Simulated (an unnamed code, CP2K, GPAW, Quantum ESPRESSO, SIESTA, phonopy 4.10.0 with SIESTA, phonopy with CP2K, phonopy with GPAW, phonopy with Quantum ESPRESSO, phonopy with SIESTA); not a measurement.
## ScB3 (Pm-3m): frozen phonons in the unit cell: force constants by phonopy, SIESTA PBE DZP (own cell)

phonopy 4.10.0 with SIESTA 5.4.2; DFT PBE, numerical atomic orbitals (DZP), PseudoDojo norm-conserving pseudopotentials converted to PSML.

The structure was built from a prototype and need not be the compound's stable phase.

Symmetry: Pm-3m, No. 221, cubic system. The conventional cell has a = 3.308 Å, b = 3.308 Å, c = 3.308 Å, α = 90.00°, β = 90.00°, γ = 90.00°. Sc has 12 B at 2.34 Å nearest. Nearest to B lie 4 Sc at 2.34 Å and 8 B at 2.34 Å. Farther neighbours are not listed.

Numbers from this step:

```yaml
highest_optical_zone_centre_mode_no_lo_to_term: 608.1 cm⁻¹
lowest_optical_zone_centre_mode: -425.1 cm⁻¹
```

No LO-TO term; unit eigenvectors of the mass-weighted matrix. The modes at Γ (shares of kinetic energy by element, %) (negative means imaginary):

```tsv
mode	frequency (cm⁻¹)	symmetry	Sc %	B %
1	-425.1	T1u	3	97
2	-425.1	T1u	3	97
3	-425.1	T1u	3	97
4	0.0	T1u	58	42
5	0.0	T1u	58	42
6	0.0	T1u	58	42
7	364.9	T2u	0	100
8	364.9	T2u	0	100
9	364.9	T2u	0	100
10	608.1	T1u	39	61
11	608.1	T1u	39	61
12	608.1	T1u	39	61
```

The highest optical mode goes from 614 cm⁻¹ in the first level to 608 cm⁻¹, in a cell 0.9 % smaller.

What was run to get this?

The system, level and task follow from the heading and the kind of results. Meshes, cutoffs and thresholds can't be read from the results; these are the ones that the run used.

phonons.py reads:

```python
import numpy as np
import phonopy

ph = phonopy.load('phonopy_disp.yaml', produce_fc=False, is_nac=False)
f = np.load('forces.npy')
ph.forces = f - f.mean(axis=1, keepdims=True)
ph.produce_force_constants()
ph.symmetrize_force_constants()
ph.run_qpoints([[0, 0, 0]])
print('THz', np.round(ph.qpoints.frequencies[0], 3))
ph.set_irreps([0, 0, 0], degeneracy_tolerance=0.05)
ph.show_irreps()
```

Run with:

```console
$ python phonons.py
```

Measured cost: 2.5 min on 4 threads of Arm Neoverse V1, shared host (SIESTA, forces on displaced supercells, PBE, ScB3, 4 atoms, k-mesh 12×12×12, basis DZP, supercell 1×1×1).

[Host names and launcher messages were left out of these logs when they were recorded.]

[Logs are printed without paths, hosts, clocks, repeated set-up lines and the standing remarks that a program may print on its own settings, such as how far it seeks lower states.]

[Hosts, paths, dates, database ids (printed as entryN), source tags and the programs' standing remarks are cut or masked in the printed files.]

[This study's Quantum ESPRESSO runs used version 7.5.]
